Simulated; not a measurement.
# Which site? a vacancy of O in glassy Ga2O3 (130 atoms), part 2 of 3

At which site of glassy Ga2O3 (130 atoms) does a vacancy of O cost least, and what about the site decides it?

Kohn-Sham DFT, PBE, PAW (set soft_1), plane waves.

The cell: 52 Ga and 78 O. The quench rate of 100 K/ps far exceeds what a furnace or splat quench reaches. The starting topology of bonds comes from the classical model. Only the Γ point is sampled, in a cell whose shortest periodic width is 12 Å.

So far. Step 2 (Single point at the start): The r.m.s. force at the start is 0.55 eV/Å. Step 3 (Relaxation): The relaxation converged after 17 steps, 10.3 eV below its start, with a largest force component of 0.035 eV/Å.

## Step 4: Single point at the relaxed geometry

One more single point at the end of the walk gives the fuller output and checks the residual forces.

File input.yaml:

```yaml
crystal:
  lattice:
    - [11.5152, 0.0, 0.0]
    - [0.0, 11.5152, 0.0]
    - [0.0, 0.0, 11.5152]
  atoms:
    - { symbol: Ga, position: [0.31168, 0.41653, 0.83275] }
    - { symbol: Ga, position: [0.57758, 0.93025, 0.70024] }
    - { symbol: Ga, position: [0.70123, 0.18162, 0.62089] }
    - { symbol: Ga, position: [0.58423, 0.64924, 0.72784] }
    - { symbol: Ga, position: [0.89941, 0.94669, 0.81559] }
    - { symbol: Ga, position: [0.50118, 0.18353, 0.43947] }
    [... 118 atom lines left out ...]
    - { symbol: O, position: [0.33939, 0.05458, 0.0975] }
    - { symbol: O, position: [0.32769, 0.8832, 0.94077] }
    - { symbol: O, position: [0.4656, 0.37466, 0.12756] }
    - { symbol: O, position: [0.39648, 0.13644, 0.85622] }
    - { symbol: O, position: [0.50381, 0.36024, 0.45576] }
    - { symbol: O, position: [0.41924, 0.97189, 0.66846] }
kpoints:
  mp_grid: { grid: [1, 1, 1] }
hamiltonian:
  xc: pbe
  pseudopotentials: { kind: paw, paw: { folder: soft_1 } }
scf:
  occupations: { method: gaussian, width: 0.025 }
output:
  forces: true
  stress: true
  populations: true
  dos:
    method: { smearing: { sigma: 0.08 } }
    de: 0.1
    projected: { site_lists: { Ga: [Ga], O: [O] } }
  eigenvalues: true
  write_density: true
  write_potential: true
  volumetric_format: npy
  elf: true
```

On the command line:

```bash
> dft run input.yaml --threads 4 --pin off --max-ram 15872MiB --backend cpu --events-out ev --progress --plain --runs-dir out
```

Numbers of over 12 decimals in the logs are rounded to 6 here.

Output:

```text
[...]
Crystal: 130 atoms, lattice volume = 1526.914 Å³
Basis set: ecut = 420 eV, 29855 PW (Γ), exchange–correlation on 160×160×160 points (8 copies of the dense FFT grid, shifted against one another)
Bands: 702, of which v1, the nominal top of the filled ones, is band 572 counted from 1 (571 counted from 0)
Symmetry: 1 space group operations
[...]
k-points: 1
[...]
SCF iter   1: F=—  HF=-241035.118160 eV  |F-HF|=—  |Δ(HF+E_count)|=         —  Δρ=1.13e-1  dr2=9.58e1  ethr=3.10e-3  ⟨swp⟩=5.0  Hψ=2329  notcnv=0  defer=56
[...]
SCF iter  13: F=-241002.860030 eV  HF=-241002.860030 eV  |F-HF|=1.06e-7  |Δ(HF+E_count)|=   1.19e-7  Δρ=2.15e-6  dr2=8.35e-8  ethr=8.74e-12  ⟨swp⟩=13.0  Hψ=5474  notcnv=0
SCF 1 converged in 13 iterations: F = -241002.860030 eV  dr2 = 8.35e-8
[...]
SCF converged after 13 iterations
Free energy (F): -241002.860030 eV
[...]
Internal energy: -241002.860030 eV  (E = F + TS)
E sigma→0 (E₀):  -241002.860030 eV
Fermi energy:    7.469289 eV
[...]
--- Forces (eV/Å), atoms counted from 1 ---
  atom   1  Ga     0.00426485     0.00031843     0.01116239
  atom   2  Ga    -0.00305312    -0.01742595     0.00447008
  atom   3  Ga     0.00729958    -0.00031364     0.02002213
  atom   4  Ga     0.00864061     0.00699953     0.01101537
  atom   5  Ga    -0.01237323    -0.01826429    -0.00123987
  atom   6  Ga    -0.01038334     0.00372055     0.00061833
  atom   7  Ga     0.00908701    -0.00609819    -0.02158587
  atom   8  Ga     0.00850243     0.01591405    -0.01609110
  atom   9  Ga     0.00407311    -0.00515243    -0.01266475
  atom  10  Ga    -0.00166778    -0.00406839    -0.01782997
  atom  11  Ga     0.00210306     0.00796547    -0.02072685
  atom  12  Ga    -0.00170114    -0.00688861    -0.00375349
  atom  13  Ga    -0.00169808    -0.00425002    -0.01501307
  atom  14  Ga     0.00895257     0.01108321    -0.00230060
[...]
atom 129  O     -0.01565214    -0.00799535    -0.01646256
  atom 130  O     -0.01540656     0.00943010    -0.00219392
  max |Σ_I F_I| component: 7.87e-5 eV/Å
--- Stress (GPa, compression-positive) ---
       -4.050863       1.353453       1.098130
        1.353453      -4.826619      -1.228603
        1.098130      -1.228603      -2.408940
  P = ⅓ Tr σ = -3.7621 GPa (-37.621 kbar)
--- Band table (eV) ---
[...]
--- Löwdin populations: 130 sites ---
  site symbol       q [e]
     0     Ga     11.9257
     1     Ga     11.9095
     2     Ga     11.9577
[...]
129      O      6.6765
  spilling = 0.002641 (of n_electrons = 1144.000000)
```

The job ended after 77 s (4 threads of Arm Neoverse V1, shared host; peak memory 2.8 GiB; 5 min of CPU time).

The run gave:

| Property | Result |
| --- | --- |
| free energy | -241002.8600 eV |
| free energy per atom | -1853.8682 eV/atom |
| SCF cycles | 13 |
| pressure | -3.762 GPa |
| r.m.s. force component | 0.01052 eV/Å |
| longest force | 0.03993 eV/Å |
| Fermi energy | 7.469 eV |
| gap (highest filled to lowest empty level) | 1.345 eV |
| spilling of the projection | 0.002641 |

Löwdin charges by element and coordination (they lack the spilled electrons, 0.023 e an atom on average):

| element | coordination | atoms | mean charge (e) | spread | least | most |
| --- | --- | --- | --- | --- | --- | --- |
| Ga | all | 52 | 1.06 | 0.018 | 1.02 | 1.10 |
| Ga | 4 | 20 | 1.07 | 0.0136 | 1.05 | 1.10 |
| Ga | 5 | 24 | 1.05 | 0.009 | 1.03 | 1.07 |
| Ga | 6 | 8 | 1.03 | 0.0077 | 1.02 | 1.04 |
| O | all | 78 | -0.666 | 0.0141 | -0.701 | -0.623 |
| O | 2 | 2 | -0.698 | 0.0035 | -0.701 | -0.694 |
| O | 3 | 60 | -0.668 | 0.011 | -0.694 | -0.637 |
| O | 4 | 16 | -0.653 | 0.0143 | -0.674 | -0.623 |

Density of states as counts of states in windows of 1 eV (from the Fermi level), total and the larger projections:

| from (eV) | to (eV) | total | O p | Ga p | Ga s | O s | Ga d |
| --- | --- | --- | --- | --- | --- | --- | --- |
| -18 | -17 | 70.7 | 0.3 | 8.6 | 1.3 | 52.1 | 8.4 |
| -17 | -16 | 1.6 | 0.0 | 0.2 | 0.0 | 1.1 | 0.2 |
| -16 | -15 | 0.0 | 0.0 | 0.0 | 0.0 | 0.0 | 0.0 |
| -15 | -14 | 46.7 | 0.7 | 0.1 | 0.0 | 0.1 | 45.7 |
| -14 | -13 | 443.1 | 4.5 | 2.2 | 0.8 | 6.9 | 428.6 |
| -13 | -12 | 30.3 | 0.3 | 0.5 | 0.2 | 4.1 | 25.2 |
| -12 | -8 | 0.0 | 0.0 | 0.0 | 0.0 | 0.0 | 0.0 |
| -8 | -7 | 19.0 | 11.4 | 0.9 | 6.0 | 0.4 | 0.3 |
| -7 | -6 | 46.9 | 28.9 | 2.6 | 13.0 | 1.7 | 0.6 |
| -6 | -5 | 39.3 | 26.3 | 4.7 | 5.9 | 1.8 | 0.5 |
| -5 | -4 | 66.0 | 49.3 | 11.2 | 2.8 | 1.7 | 0.8 |
| -4 | -3 | 75.7 | 61.6 | 9.9 | 1.4 | 1.4 | 1.0 |
| -3 | -2 | 89.2 | 79.0 | 6.5 | 0.7 | 1.2 | 1.1 |
| -2 | -1 | 110.0 | 104.6 | 2.3 | 0.4 | 0.7 | 1.1 |
| -1 | 0 | 21.9 | 21.3 | 0.2 | 0.0 | 0.1 | 0.1 |
| 0 | 1 | 2.0 | 0.1 | 0.1 | 1.3 | 0.6 | 0.0 |
| 1 | 2 | 0.0 | 0.0 | 0.0 | 0.0 | 0.0 | 0.0 |
| 2 | 3 | 5.7 | 1.7 | 1.0 | 2.0 | 0.9 | 0.0 |
| 3 | 4 | 16.0 | 4.4 | 3.1 | 5.9 | 2.3 | 0.0 |
| 4 | 5 | 36.9 | 9.8 | 7.7 | 14.5 | 3.9 | 0.0 |

The curve was stored every 0.100 eV, coarse against its broadening of 0.08 eV, so these counts are rough.

Between -20 and -18 eV lie 84 more states.

The levels nearest the highest filled one (over half full), pooled over k-points and spins:

| level less the highest filled one (eV) | occupation |
| --- | --- |
| -0.207 | 2 |
| -0.120 | 2 |
| -0.108 | 2 |
| -0.0663 | 2 |
| -0.0438 | 2 |
| 0 | 2 |
| 1.35 | 0 |
| 3.49 | 0 |
| 3.54 | 0 |
| 3.61 | 0 |
| 3.80 | 0 |
| 3.80 | 0 |

Valence density in the bc plane at fractional x = 0.324, with atoms of Ga and O within 0.2 Å of it. It is the smooth field of the valence electrons, not physical close to the nuclei.

Ten steps, logarithmic in the rise over the least value, from '_' (0 e/Å³) to '@' (26 e/Å³), each cell a mean:
```
____________________________..::==++--::............::++**++--..
______......______________....--++**==::..--++==::..--**##**--..
____..::::::..________..--====--------....--++==::..::--==--::__
____..::::::..______..::##@@%%--......__....::::..____......____
______........________::**%%##--..________..::::::..____________
______......__________....::::..________..--++**++::..__......__
........::....____......________________..--**##**--....::--::..
......--==--::..--====::..____________....::====--::....--==--::
......--==--::::++****==..__________..--++--::....____....::::..
____....::....::==**++--..________..--**%%**::____________..____
____..::--::....::::::..______..::::::==**==..____________..____
__..--++++==::........______..--====--::......__________........
--::--++**==::....__________::==****==::..__....________....--==
##--::----::..__............::--====--..__........______..--##@@
**::....________..----::::::::::::....__..--==--::____....--##@@
::....________..--==++==::::::....____..::**@@%%--::::----::::--
______..........::====--::......______..::++%%**----++**++--....
____..::==##++::........________________....::::..--++**++--..__
____..--##@@##--..________________________________..--==--::..__
..::::::==**==::______________........______________..--==--....
--++++--::....________________..::::..______________::##@@%%--::
==****==::____________________..::::..______....__..::##@@##--::
--====--..______________________......____......____..::--::....
........______________________....::..______..______..::--::....
```
Columns run along b (11.5 Å), rows up along c (11.5 Å). Atoms in or near the plane, at fractional coordinates: Ga at (0.42, 0.83), Ga at (0.97, 0.41), Ga at (0.89, 0.12), Ga at (0.70, 0.33), Ga at (0.16, 0.22), O at (0.30, 0.63), O at (0.72, 0.73), O at (0.86, 0.28), O at (0.05, 0.10), O at (0.88, 0.94).

Electrostatic potential energy in the bc plane at fractional x = 0.324, with atoms of Ga and O within 0.2 Å of it. With pseudopotentials it is smooth inside the atoms' cores, unlike the true potential.

Ten even steps from '_' (-26 eV) to '@' (26 eV), each cell a mean:
```
********######################**--::==****++++++++**++..__..++**
**************########****++++++____::**++++##**==++++______==**
##******++++****####**++++****======++**++**%%##==++**==--==**##
####****++++****##**++++@@@@@@++++**##**++==++==++**############
####************##****==%%@@%%++++**####****++++****####******##
**##************####**++==++==++**########++..__..******++++++**
******++====++**######**********########**==______++**++==++==++
****==++##++==**++----**##########****++++++--::==****==++**++==
****==++##**==++..____::########****==++##++++****##**++====++++
******++==++++**--____==########**++++@@@@%%==++**####**********
####**++++********++**##########**++==**%%**==**############****
****++..__::************######++::::==++++++****##########****++
++++==..__::****++++**********::____--**********########**++++**
@@++++++++****************++++==::--++******++++****##**++++@@@@
%%++++**########**++==++++======++******++++**++++******++++@@@@
++++**********##++..__::========++****++==%%@@@@**++**++++++++++
********++++++****--::==**++++++********==##@@%%++==..____==****
##****==**%%##==++****##********######**++==++==++++..____==**##
##**++++@@@@@@++++**####################************++--==++****
****++++**%%##==++**##########********##########****++++**++++**
==....==++++++****##########****++++++**########**++==@@@@@@**++
::____::****################**++====++**########**++==%%@@@@++++
++::::++####################****++++****##########**++++++++++**
******##########################**********************++++++****
```
Columns run along b (11.5 Å; values clipped at the 3rd and 97th percentile), rows up along c (11.5 Å). Atoms in or near the plane, at fractional coordinates: Ga at (0.42, 0.83), Ga at (0.97, 0.41), Ga at (0.89, 0.12), Ga at (0.70, 0.33), Ga at (0.16, 0.22), O at (0.30, 0.63), O at (0.72, 0.73), O at (0.86, 0.28), O at (0.05, 0.10), O at (0.88, 0.94).

Between filled and empty levels lie 1.35 eV (at Γ alone); a semilocal functional tends to put such gaps too low. In a disordered cell it changes from sample to sample, and tail or defect levels can set it. Mean Löwdin charges: Ga +1.06, O -0.67 e. The largest share in the top eV of filled states is O p (97 % of the projected weight), and in the lowest eV of empty states Ga s (63 % of the projected weight).

[end of part 2 of 3]

[Logs are printed without paths, hosts, clocks, repeated set-up lines and the standing remarks that a program may print on its own settings, such as how far it seeks lower states.]

[Hosts, paths, dates, database ids (printed as entryN), source tags and the programs' standing remarks are cut or masked in the printed files.]
